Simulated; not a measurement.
# Site preference of C in place of N in random wurtzite alloy of AlN and GaN (72 atoms): runs compared

At which site of random wurtzite alloy of AlN and GaN (72 atoms) does C in place of N cost least, and what about the site decides it?

Computed with an electronic-structure code: Kohn-Sham DFT, PBE, PAW (set soft_2), plane waves.

### 1. The cell as built

The cell holds 72 atoms: 27 Al, 36 N and 9 Ga. Cell: a = 9.394 Å, b = 9.394 Å, c = 10.066 Å, α = 90.0°, β = 90.0°, γ = 120.0°. It derives from AlN (wurtzite) and GaN, repeated 3×3×2. Wurtzite AlN, 3 x 3 x 2 conventional cells, 9 of 36 Al sites given to Ga at random (x = 0.250), lattice by Vegard's rule (a = 3.131 Å, c = 5.033 Å); not relaxed, displaced by a Gaussian of 0.02 Å.

Limits known from the start: The Brillouin zone is sampled at Γ only, in a cell whose shortest periodic width is 8 Å.

### 2. The reference run

The reference is a single point at the end of the relaxation.

Every defect cell starts from the geometry of this run and is relaxed in the fixed cell.

Its input, with most atom lines left out:

```yaml
crystal:
  lattice:
    - [9.3939, 0.0, 0.0]
    - [-4.69695, 8.13536, 0.0]
    - [0.0, 0.0, 10.0656]
  atoms:
    - { symbol: Al, position: [0.00279, 0.0012, 0.0001] }
    - { symbol: "N", position: [0.11143, 0.22326, 0.05688] }
    - { symbol: Al, position: [0.11287, 0.22388, 0.24634] }
    - { symbol: "N", position: [0.00698, 0.00432, 0.30458] }
    - { symbol: Ga, position: [0.00189, 0.00025, 0.49887] }
    - { symbol: "N", position: [0.11161, 0.22322, 0.56665] }
    - { symbol: Al, position: [0.11234, 0.22393, 0.7542] }
    [... atom lines 8 to 72 left out ...]
kpoints:
  mp_grid: { grid: [1, 1, 1] }
hamiltonian:
  xc: pbe
scf:
  occupations: { method: gaussian, width: 0.05 }
output:
  forces: true
  stress: true
  populations: true
  dos:
    method: { smearing: { sigma: 0.08 } }
    de: 0.1
    projected: { site_lists: { Al: [Al], Ga: [Ga], "N": ["N"] } }
  eigenvalues: true
  write_density: true
  write_potential: true
  volumetric_format: npy
```

- free energy per atom: -867.5244 eV/atom
- r.m.s. force component: 0.01328 eV/Å
- pressure: 4.376 GPa

Filled and empty levels are parted by 3.48 eV at Γ alone; the mesh holds the band edges only if they fold onto it, so the gap at this level can be narrower or closed, while semilocal functionals tend to narrow gaps against experiment.

### 3. The runs

Each row is one run, on 4 threads of Intel Xeon Platinum 8175M at 2.50GHz (Skylake/Cascade Lake), shared host. The free energy is the program's total, comparable only between runs with the same functional, potentials and atoms.

| run | atoms | outcome | ionic steps, all passes | free energy (eV) | time | host memory (GiB) |
| --- | --- | --- | --- | --- | --- | --- |
| Single point at the start | 72 | converged | - | -62460.361 | 10 s | 1.0 |
| Relaxation | 72 | converged | 4 | -62461.759 | 14 s | 1.0 |
| Single point at the relaxed geometry | 72 | converged | - | -62461.759 | 7.8 s | 1.0 |
| C on a site of N, site N46 | 72 | converged | 5 | -62324.159 | 72 s | 1.5 |
| C on a site of N, site N66 | 72 | converged | 5 | -62324.652 | 67 s | 1.5 |
| C on a site of N, site N60 | 72 | converged | 5 | -62324.221 | 62 s | 1.5 |
| C on a site of N, site N64 | 72 | converged | 4 | -62323.954 | 69 s | 1.5 |
| C on a site of N, site N18 | 72 | converged | 4 | -62323.953 | 72 s | 1.5 |

Local excerpt of 10 atoms (numbers count through the whole input) about site N66, the cheapest one, after relaxation; x, y, z are measured from there.

| atom | x | y | z | distance (Å) | bonds | moment (μB) |
| --- | --- | --- | --- | --- | --- | --- |
| C66 | 0.02 | 0.01 | 0.02 | 0.03 | 4 | 0.27 |
| Al1 | 1.60 | 0.91 | -0.59 | 1.93 | 4 | 0.00 |
| Ga67 | -0.04 | -0.01 | 1.96 | 1.96 | 4 | 0.00 |
| Ga49 | -1.66 | 0.85 | -0.60 | 1.96 | 4 | 0.02 |
| Ga65 | -0.08 | -1.86 | -0.62 | 1.96 | 4 | 0.02 |
| Ga71 | -0.01 | -0.01 | -3.09 | 3.09 | 4 | 0.00 |
| N8 | 1.60 | 0.92 | -2.49 | 3.10 | 4 | 0.00 |
| N2 | 1.54 | 2.71 | 0.00 | 3.12 | 4 | 0.02 |
| N18 | 3.12 | -0.02 | 0.03 | 3.12 | 4 | 0.02 |
| N4 | 1.59 | 0.93 | 2.53 | 3.13 | 4 | 0.00 |

The column of bonds counts only the pairs N-Al within 2.33 Å, N-Ga within 2.38 Å, Al-C within 2.21 Å, Ga-C within 2.22 Å; other neighbours, such as metal atoms beside each other in a compound, aren't counted, and periodic images can show an atom twice.

### 4. The sites compared

All these cells hold the same atoms, so their energies can be compared with no chemical potential.

| site | neighbours | mean distance (Å) | atoms within 6 Å | energy over the best site (eV) | before relaxation (eV) | gain on relaxing (eV) | moment (μB) |
| --- | --- | --- | --- | --- | --- | --- | --- |
| N66 | AlGa3 | 1.92 | 91 | 0.00 | 0.00 | 0.13 | 1.0 |
| N60 | Al3Ga | 1.91 | 91 | 0.43 | 0.52 | 0.22 | 1.0 |
| N46 | Al3Ga | 1.90 | 90 | 0.49 | 0.58 | 0.21 | 1.0 |
| N64 | Al4 | 1.90 | 91 | 0.70 | 0.80 | 0.23 | 1.0 |
| N18 | Al4 | 1.90 | 90 | 0.70 | 0.80 | 0.22 | 1.0 |

Neighbours are those of the relaxed host within 2.33 Å (N-Al), 2.38 Å (N-Ga); other pairs aren't counted.

### 5. Findings

The cheapest site is N66 (4 neighbours, AlGa3); the dearest, N18 (4 neighbours, Al4), costs 0.70 eV more. The make-up of the first shell tracks the energy: each Ga neighbour changes it by about -0.23 eV, over 3 kinds of shell. Sites with the same first shell differ by up to 0.06 eV, from their geometry, farther neighbours or both. Relaxation gains 0.13 to 0.23 eV and leaves the best site the same.

**Limits.** Defects are neutral and interact with their images. The reference ran with gaussian smearing of 0.05 eV, but 5 of the 5 defect cells with fermi-dirac smearing of 0.025 eV, spin polarised. In the spin-polarised runs the search for a state of lower energy was switched off. Only 5 of the 36 N sites were tried; unless symmetry makes the others alike to these, a cheaper one may exist. A local or semilocal functional tends to spread out the unpaired spin of such defects. The host structure and its lattice constant were typed by rule, without a check against the phase diagram. The pressure of 4.4 GPa says that the cell would expand at this level of theory.

The DFT runs together took 6.3 min of wall time.

[Logs are printed without paths, hosts, clocks, repeated set-up lines and the standing remarks that a program may print on its own settings, such as how far it seeks lower states.]

[Hosts, paths, dates, database ids (printed as entryN), source tags and the programs' standing remarks are cut or masked in the printed files.]
